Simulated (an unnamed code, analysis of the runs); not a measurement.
# Scatterers in a linear C chain, part 4 of 4

Which defect blocks the current most, and in which spin?

unnamed code; DFT LDA, plane waves, PAW; relaxation of a chain's period (the session's first sound run).

So far, transmission at the energy nearest the Fermi level, one spin: step 5 (transmission, 16 atoms, defect two C replaced by Tl, 2 periods apart) 0.384; step 8 (transmission between the leads, 17 atoms, defect H set into the chain) 0.168.

### 10. Relaxing the junction, 18 atoms, defect HH set into the chain

This step: DFT LDA, plane waves, PAW; relaxation of a junction in a chain, ends held (unnamed code).

System of this step: linear C chain, HH set into the chain. The cell holds 18 atoms: 16 C and 2 H. Its edges and angles: a = 7.500 Å, b = 7.500 Å, c = 21.876 Å, α = 90.0°, β = 90.0°, γ = 90.0°. Regions: held atoms, 7 atoms (7 C); free atoms, 11 atoms (9 C and 2 H). Vacuum lies along a and b. The structure's axis is c.

11 atoms at the defect are free to relax, while 7 stay where the perfect chain has them, so that the ends still repeat as a lead.

The input, input.yaml:

```yaml
crystal:
  lattice:
    - [7.5, 0.0, 0.0]
    - [0.0, 7.5, 0.0]
    - [0.0, 0.0, 21.8761574274]
  atoms:
    - { symbol: C, position: [0.5, 0.5, 0.0] }
    - { symbol: C, position: [0.5, 0.5, 0.058301936] }
    - { symbol: C, position: [0.5, 0.5, 0.116603873] }
    - { symbol: C, position: [0.5, 0.5, 0.174905809] }
    - { symbol: C, position: [0.5, 0.5, 0.233207746] }
    - { symbol: C, position: [0.5, 0.5, 0.291509682] }
    - { symbol: C, position: [0.5, 0.5, 0.349811618] }
    - { symbol: C, position: [0.5, 0.5, 0.408113555] }
    - { symbol: C, position: [0.5, 0.5, 0.466415491] }
    - { symbol: C, position: [0.5, 0.5, 0.591886445] }
    - { symbol: C, position: [0.5, 0.5, 0.650188382] }
    - { symbol: C, position: [0.5, 0.5, 0.708490318] }
    - { symbol: C, position: [0.5, 0.5, 0.766792254] }
    - { symbol: C, position: [0.5, 0.5, 0.825094191] }
    - { symbol: C, position: [0.5, 0.5, 0.883396127] }
    - { symbol: C, position: [0.5, 0.5, 0.941698064] }
    - { symbol: H, position: [0.5, 0.5, 0.512881604] }
    - { symbol: H, position: [0.5, 0.5, 0.551736691] }
kpoints:
  mp_grid: { grid: [1, 1, 3] }
scf:
  occupations: { method: fermi_dirac, width: 0.05 }
hamiltonian:
  xc: lda
relax:
  constraints: [{ sites: [0, 1, 2, 3, 13, 14, 15] }]
  f_tol: 0.03
  max_steps: 40
```

The run is started by

```sh
dft run input.yaml --threads 4 --pin off --max-ram 8192MiB --backend cpu --events-out ev --progress --plain --runs-dir out
```

Numbers of over 12 decimals in the logs are rounded to 6 here.

Output:

```text
[...]
Crystal: 18 atoms, lattice volume = 1230.534 Å³
Basis set: ecut = 420 eV, 24089 PW (Γ)
Bands: 51, of which v1, the nominal top of the filled ones, is band 33 counted from 1 (32 counted from 0)
Symmetry: 8 space group operations
[...]
k-points: 2 of 3 (time reversal used)
[...]
SCF iter   1: F=—  HF=-3894.934261 eV  |F-HF|=—  |Δ(HF+E_count)|=         —  Δρ=5.59e-3  dr2=4.72e-1  ethr=1.77e-3  ⟨swp⟩=12.5  Hψ=690  notcnv=0  defer=7
[...]
SCF iter   9: F=-3894.887522 eV  HF=-3894.887516 eV  |F-HF|=6.53e-6  |Δ(HF+E_count)|=   8.86e-5  Δρ=2.70e-5  dr2=5.95e-6  ethr=3.41e-8  ⟨swp⟩=4.0  Hψ=308  notcnv=0
SCF 1 converged in 9 iterations: F = -3894.887522 eV  dr2 = 5.95e-6
[...]
relax step   1: F+E_penalty+E_count = -3894.88752226 eV  Δ(F+E_penalty+E_count) = +0.000e0 eV  max|allowed force component| = 1.806e1 eV/Å  Δτ_max = 0.0000 Å  (9 SCF iters, dr2 threshold 2.25e-5 eV, accepted)
[...]
SCF iter   9: F=-3896.929685 eV  HF=-3896.929691 eV  |F-HF|=6.00e-6  |Δ(HF+E_count)|=   7.11e-6  Δρ=4.31e-5  dr2=1.63e-5  ethr=1.52e-7  ⟨swp⟩=2.0  Hψ=314  notcnv=0
SCF 2 converged in 9 iterations: F = -3896.929685 eV  dr2 = 1.63e-5
[...]
relax step   2: F+E_penalty+E_count = -3896.92968484 eV  Δ(F+E_penalty+E_count) = -2.042e0 eV  max|allowed force component| = 1.773e0 eV/Å  Δτ_max = 0.1703 Å  (9 SCF iters, dr2 threshold 1.00e-4 eV, accepted)
SCF iter   1: F=—  HF=-3897.027595 eV  |F-HF|=—  |Δ(HF+E_count)|=         —  Δρ=2.97e-3  dr2=7.97e-2  ethr=1.55e-3  ⟨swp⟩=3.0  Hψ=202  notcnv=0  defer=21
[...]
SCF iter   7: F=-3896.998508 eV  HF=-3896.998520 eV  |F-HF|=1.22e-5  |Δ(HF+E_count)|=   9.13e-5  Δρ=5.59e-5  dr2=2.59e-5  ethr=1.52e-7  ⟨swp⟩=3.0  Hψ=314  notcnv=0
SCF 3 converged in 7 iterations: F = -3896.998508 eV  dr2 = 2.59e-5
[...]
relax step   3: F+E_penalty+E_count = -3896.99850753 eV  Δ(F+E_penalty+E_count) = -6.882e-2 eV  max|allowed force component| = 4.124e-1 eV/Å  Δτ_max = 0.0486 Å  (7 SCF iters, dr2 threshold 1.00e-4 eV, accepted)
[...]
relax step   4: F+E_penalty+E_count = -3897.00005633 eV  Δ(F+E_penalty+E_count) = -1.549e-3 eV  max|allowed force component| = 5.347e-2 eV/Å  Δτ_max = 0.0069 Å  (7 SCF iters, dr2 threshold 1.06e-5 eV, accepted)
SCF iter   1: F=—  HF=-3897.000490 eV  |F-HF|=—  |Δ(HF+E_count)|=         —  Δρ=4.63e-5  dr2=2.67e-5  ethr=2.18e-7  ⟨swp⟩=2.0  Hψ=155  notcnv=0  defer=21
[...]
SCF iter   6: F=-3897.000084 eV  HF=-3897.000084 eV  |F-HF|=4.70e-8  |Δ(HF+E_count)|=   5.69e-8  Δρ=2.26e-6  dr2=6.42e-8  ethr=1.52e-10  ⟨swp⟩=4.0  Hψ=330  notcnv=0
SCF 5 converged in 6 iterations: F = -3897.000084 eV  dr2 = 6.42e-8
relax step   5: F+E_penalty+E_count = -3897.00008361 eV  Δ(F+E_penalty+E_count) = -2.727e-5 eV  max|allowed force component| = 6.530e-3 eV/Å  Δτ_max = 0.0007 Å  (6 SCF iters, accepted)
SCF converged after 6 iterations
Free energy (F): -3897.000084 eV
[...]
Internal energy: -3897.000076 eV  (E = F + TS)
E sigma→0 (E₀):  -3897.000080 eV
Entropy (-TS):   -0.000008 eV (-0.000 meV/atom)
Fermi energy:    -3.925682 eV
[...]
--- Forces (eV/Å), atoms counted from 1 ---
  atom   1  C     -0.00000000     0.00000000    -2.85263717
  atom   2  C     -0.00000000     0.00000000     2.99949417
  atom   3  C     -0.00000000     0.00000000    -3.47468428
  atom   4  C     -0.00000000     0.00000000    -1.03068132
  atom   5  C      0.00000000     0.00000000     0.00098281
  atom   6  C     -0.00000000     0.00000000    -0.00227552
  atom   7  C     -0.00000000     0.00000000     0.00089236
  atom   8  C      0.00000000     0.00000000    -0.00220788
  atom   9  C      0.00000000     0.00000000     0.00647945
  atom  10  C      0.00000000     0.00000000    -0.00571574
  atom  11  C     -0.00000000     0.00000000     0.00363379
  atom  12  C      0.00000000     0.00000000    -0.00235684
  atom  13  C     -0.00000000     0.00000000     0.00200314
  atom  14  C      0.00000000     0.00000000     4.63041029
  atom  15  C      0.00000000     0.00000000    -3.18594762
  atom  16  C      0.00000000     0.00000000     2.91357420
  atom  17  H     -0.00000000     0.00000000    -0.00653044
  atom  18  H      0.00000000     0.00000000     0.00583685
  max |Σ_I F_I| component: 2.70e-4 eV/Å
--- Relaxed structure (5 steps of the walk, 5 accepted, 0 SCFs on fresh bases) ---
  F+E_penalty+E_count = -3897.00008361 eV   max|allowed force component| = 6.530e-3 eV/Å
  atoms:
    - { symbol: C, position: [0.5, 0.5, 0.0] }
    - { symbol: C, position: [0.5, 0.5, 0.058301936] }
    - { symbol: C, position: [0.5, 0.5, 0.116604] }
    - { symbol: C, position: [0.5, 0.5, 0.174906] }
    - { symbol: C, position: [0.5, 0.5, 0.230561] }
    - { symbol: C, position: [0.5, 0.5, 0.288672] }
    - { symbol: C, position: [0.5, 0.5, 0.343969] }
    - { symbol: C, position: [0.5, 0.5, 0.402755] }
    - { symbol: C, position: [0.5, 0.5, 0.457288] }
    - { symbol: C, position: [0.5, 0.5, 0.598525] }
    - { symbol: C, position: [0.5, 0.5, 0.653098] }
    - { symbol: C, position: [0.5, 0.5, 0.711809] }
    - { symbol: C, position: [0.5, 0.5, 0.767229] }
    - { symbol: C, position: [0.5, 0.5, 0.825094191] }
    - { symbol: C, position: [0.5, 0.5, 0.883396] }
    - { symbol: C, position: [0.5, 0.5, 0.941698] }
    - { symbol: H, position: [0.5, 0.5, 0.503865] }
    - { symbol: H, position: [0.5, 0.5, 0.551950] }
```

It took 9 s on 4 threads of AMD EPYC 9R14 (Zen 4), shared host; peak memory 0.95 GiB.

The steps of the relaxation:

```csv
step,energy less that of the first step (eV),largest force component (eV/Å)
1,0.0000,18.0565
2,-2.0422,1.7732
3,-2.1110,0.4124
4,-2.1125,0.0535
5,-2.1126,0.0065
```

The run keeps the 8 symmetry operations that it works with, so distortions that break them were not tested.

The atoms that moved most (Å):

```csv
atom,dx,dy,dz,length
C9,0.000,0.000,-0.200,0.200
H17,0.000,0.000,-0.197,0.197
C10,0.000,0.000,0.145,0.145
C7,0.000,0.000,-0.128,0.128
C8,0.000,0.000,-0.117,0.117
C12,0.000,0.000,0.073,0.073
C11,0.000,0.000,0.064,0.064
C6,0.000,0.000,-0.062,0.062
```

The largest force component on a free atom ends at 0.007 eV/Å, under the limit of 0.03. The first H ends nearest to C at 1.02 Å.

### 11. The open system, 18 atoms, defect HH set into the chain

This step: DFT LDA, plane waves, PAW; transmission of a junction in a chain (unnamed code).

The transmission is computed for this geometry in the same way.

The input, input.yaml:

```yaml
crystal:
  lattice:
    - [7.5, 0.0, 0.0]
    - [0.0, 7.5, 0.0]
    - [0.0, 0.0, 21.8761574274]
  atoms:
    - { symbol: C, position: [0.5, 0.5, 0.0] }
    - { symbol: C, position: [0.5, 0.5, 0.058301936] }
    - { symbol: C, position: [0.5, 0.5, 0.116603873] }
    - { symbol: C, position: [0.5, 0.5, 0.174905809] }
    - { symbol: C, position: [0.5, 0.5, 0.2305612149] }
    - { symbol: C, position: [0.5, 0.5, 0.2886715556] }
    - { symbol: C, position: [0.5, 0.5, 0.3439693885] }
    - { symbol: C, position: [0.5, 0.5, 0.4027546633] }
    - { symbol: C, position: [0.5, 0.5, 0.4572880861] }
    - { symbol: C, position: [0.5, 0.5, 0.5985254076] }
    - { symbol: C, position: [0.5, 0.5, 0.6530980208] }
    - { symbol: C, position: [0.5, 0.5, 0.7118094011] }
    - { symbol: C, position: [0.5, 0.5, 0.7672288012] }
    - { symbol: C, position: [0.5, 0.5, 0.825094191] }
    - { symbol: C, position: [0.5, 0.5, 0.883396127] }
    - { symbol: C, position: [0.5, 0.5, 0.941698064] }
    - { symbol: H, position: [0.5, 0.5, 0.503865471] }
    - { symbol: H, position: [0.5, 0.5, 0.5519496981] }
kpoints:
  mp_grid: { grid: [1, 1, 6] }
scf:
  occupations: { method: fermi_dirac, width: 0.05 }
hamiltonian:
  xc: lda
output:
  transmission:
    e_range: [-2, 2]
    de: 0.035
    kmesh: [1, 1]
    reduced_basis: true
    leads: [[15, 0]]
  dos: { projected: true, e_range: [-4, 3] }
  write_potential: true
  write_density: true
  volumetric_format: npy
```

Output:

```text
[...]
Crystal: 18 atoms, lattice volume = 1230.534 Å³
Basis set: ecut = 420 eV, 24089 PW (Γ)
Bands: 51, of which v1, the nominal top of the filled ones, is band 33 counted from 1 (32 counted from 0)
Symmetry: 8 space group operations
[...]
k-points: 4 of 6 (time reversal used)
[...]
SCF iter   1: F=—  HF=-3897.026740 eV  |F-HF|=—  |Δ(HF+E_count)|=         —  Δρ=5.37e-3  dr2=3.06e-1  ethr=1.77e-3  ⟨swp⟩=13.2  Hψ=1432  notcnv=0  defer=18
[...]
SCF iter  12: F=-3897.000469 eV  HF=-3897.000469 eV  |F-HF|=1.07e-8  |Δ(HF+E_count)|=   1.15e-7  Δρ=2.03e-6  dr2=7.63e-8  ethr=1.52e-10  ⟨swp⟩=25.2  Hψ=1254  notcnv=0
SCF 1 converged in 12 iterations: F = -3897.000469 eV  dr2 = 7.63e-8
[...]
transmission: 28 of 168 steps passed
transmission: 56 of 168 steps passed
[...]
transmission: 168 of 168 steps passed
[...]
SCF converged after 12 iterations
Free energy (F): -3897.000469 eV
[...]
Internal energy: -3897.000461 eV  (E = F + TS)
E sigma→0 (E₀):  -3897.000465 eV
Entropy (-TS):   -0.000007 eV (-0.000 meV/atom)
Fermi energy:    -3.924779 eV
[...]
--- Band table (eV) ---
  k-point 0: bands = [... 29 lower, -5.8443, -5.8443, -4.5646, -4.5646, -3.2950, -3.2950, -1.6250, -1.6250, ... 14 higher]
  k-point 1: bands = [... 29 lower, -5.8245, -5.8245, -4.5891, -4.5891, -3.2608, -3.2608, -1.6902, -1.6902, ... 14 higher]
  k-point 2: bands = [... 29 lower, -5.7849, -5.7849, -4.6373, -4.6373, -3.1908, -3.1908, -1.8091, -1.8091, ... 14 higher]
  k-point 3: bands = [... 29 lower, -5.7651, -5.7651, -4.6613, -4.6613, -3.1544, -3.1544, -1.8655, -1.8655, ... 14 higher]
--- Transmission ---
  basis      : 497 plane waves across, 28 finite elements along
  points     : 1, standing for a mesh of 1 x 1
[...]
filled         : 46.5 meV under the level at which it is neutral
    channels       : 2.000000e0 a spin
[...]
junction   : crystal 0 to crystal 0, -0.11 to 20.49 Å
    transmission   : 3.286475e-2 a spin
[...]
conductance    : 4.5361e12 S/m² at 300 K (4.5372e12 on every other energy)
[...]
resistance     : 2.1682e-1 Ω µm² beyond half of each lead's own
```

Run time: 15 s. Hardware: 4 threads; peak memory 1.4 GiB.

Numbers from this step:

| Property | Result |
| --- | --- |
| transmission at the energy nearest the Fermi level, one spin | 0.03286 |
| step of the lead's Hamiltonian | 4.7 meV |
| conductance of the junction | 0.03293 G₀ |

Transmission, one spin against energy, zero at the Fermi level:

```csv
energy (eV),"transmission, one spin"
-2.000,0.0290
-1.790,0.0275
-1.615,0.0264
-1.405,0.0256
-1.195,0.0255
-0.985,0.0259
-0.810,0.0266
-0.600,0.0277
-0.390,0.0293
-0.215,0.0307
-0.005,0.0329
0.205,0.0354
0.415,0.0386
0.590,0.0419
0.800,0.0468
1.010,0.0533
1.185,0.0601
1.395,0.0705
1.605,0.0839
1.815,0.101
```

The open channels of the lead, one spin stays at 2 for energy from -2 to 1.99 eV.

Projected DOS an atom over height of the atomic layer and energy from the Fermi level.  broadened by a Gaussian of 0.15 eV, since few k-points sample the long cell.

Ten even steps from '0' (0.00 states/eV) to '9' (1.17 states/eV), each cell a mean:
```
000000000000000000
000000000000000000
324140404004050513
436160606007071725
001010101001010101
000000000000000000
000000000000000000
101010101001010101
437270706007081826
224140403004040413
000000000000000000
000000000000000000
220302113002012030
560907529007246091
220302103002012030
000000000000000000
115014034004305115
128127057007507218
001001011001101001
230120022002301310
780372075007903940
230120022002301310
```
Columns: height of the atomic layer (Å) from 0 to 20.6 (not evenly spaced); rows upwards: energy from the Fermi level (eV) from -3.98 to 1.47.

The conductance is 0.0329 G₀, with 2 channels a spin open in the lead. The lead's Hamiltonian steps by 4.7 meV, which the program lets pass, though it counts in the error estimate.

### 12. Landauer integrals, 18 atoms

This step: Landauer integrals over the computed T(E), interpolated linearly between its energies (analysis of the runs above).

Numbers from this step:

* conductance at 300 K, interpolated from T(E): 0.03293 G₀
* thermopower at 300 K: -2.469 μV/K
* Lorenz number over L0: 1.000

T(E) held rigid; rough near sharp steps of T(E). Table of conductance at 300 K by shift of the leads' level:

shift of the leads' level (eV), conductance at 300 K (G₀) and a bar from the least value:
```
     -1.6     0.0263 
     -1.4     0.0256 
     -1.2     0.0255 
     -1.0     0.0259 
     -0.8     0.0266 #
     -0.6     0.0278 #
     -0.4     0.0292 ##
     -0.2     0.0309 ###
      0.0     0.0329 ####
      0.2     0.0354 #####
      0.4     0.0384 #######
      0.6     0.0421 #########
      0.8     0.0469 ###########
      1.0     0.0530 ##############
      1.2     0.0608 ##################
      1.4     0.0709 #######################
      1.6     0.0836 ##############################
```

T(E) held rigid; rough near sharp steps of T(E). Thermopower at 300 K against shift of the leads' level:

```csv
shift of the leads' level (eV),thermopower at 300 K (μV/K)
-1.65,1.51
-1.55,1.17
-1.45,0.793
-1.40,0.598
-1.30,0.208
-1.20,-0.164
-1.10,-0.509
-1.05,-0.668
-0.95,-0.958
-0.85,-1.21
-0.75,-1.43
-0.65,-1.61
-0.60,-1.69
-0.50,-1.84
-0.40,-1.97
-0.30,-2.09
-0.20,-2.21
-0.15,-2.27
-0.05,-2.40
0.05,-2.54
0.15,-2.70
0.20,-2.79
0.30,-2.97
0.40,-3.18
0.50,-3.41
0.60,-3.66
0.65,-3.79
0.75,-4.06
0.85,-4.34
0.95,-4.63
1.05,-4.92
1.10,-5.06
1.20,-5.34
1.30,-5.61
1.40,-5.86
1.45,-5.97
1.55,-6.18
1.65,-6.34
```

The two levels move by half the bias each and T(E) is held rigid. The current from the zero-bias T(E) by bias:

```csv
bias (V),current from the zero-bias T(E) (μA)
0.000,0
0.100,0.255
0.200,0.511
0.300,0.766
0.400,1.02
0.500,1.28
0.600,1.54
0.700,1.80
0.800,2.06
0.900,2.32
1.000,2.59
1.100,2.85
1.200,3.12
1.300,3.39
1.400,3.67
1.500,3.95
1.600,4.23
1.700,4.52
1.800,4.81
1.900,5.11
2.000,5.41
```

The thermopower is -2.47 μV/K. The Lorenz ratio is 1.00, where the Wiedemann-Franz law gives 1. Moving the level by up to 0.1 eV either way gives -2.6 to -2.3 μV/K.

### 13. Summary of results

```json
{"conductance of the perfect wire": "2.00 G₀", "conductance, two C replaced by Tl, 2 periods apart": "0.383 G₀", "thermopower, two C replaced by Tl, 2 periods apart": "6.21 μV/K", "conductance, H set into the chain": "0.168 G₀", "thermopower, H set into the chain": "0.455 μV/K", "conductance, HH set into the chain": "0.0329 G₀", "thermopower, HH set into the chain": "-2.47 μV/K"}
```

The lowest conductance comes with HH set into the chain (0.0329 G₀) and the highest with two C replaced by Tl, 2 periods apart (0.383 G₀). With two C replaced by Tl, 2 periods apart, 19 % of the conductance of that run's own lead (2.00 G₀) is left, so it blocks most of the current. With H set into the chain, 8 % of the conductance of that run's own lead (2.00 G₀) is left, so it blocks most of the current. With HH set into the chain, 2 % of the conductance of that run's own lead (2.00 G₀) is left, so it blocks most of the current. Transport is coherent and elastic here: the atoms are frozen, so scattering by vibrations plays no part. The free region is short: held atoms still bear up to 5.6 eV/Å after a relaxation, and in that cell it isn't centred on the defect. Spin-orbit coupling is left out, which matters for the bands of heavy atoms. A cell with an odd number of electrons ran without spin; a level of the scatterer near the Fermi level could split if spin were allowed. The lead's cell of one atom keeps the chain straight and evenly spaced; a zigzag or dimerised form may lie lower.

[Logs are printed without paths, hosts, clocks, repeated set-up lines and the standing remarks that a program may print on its own settings, such as how far it seeks lower states.]

[Hosts, paths, dates, database ids (printed as entryN), source tags and the programs' standing remarks are cut or masked in the printed files.]
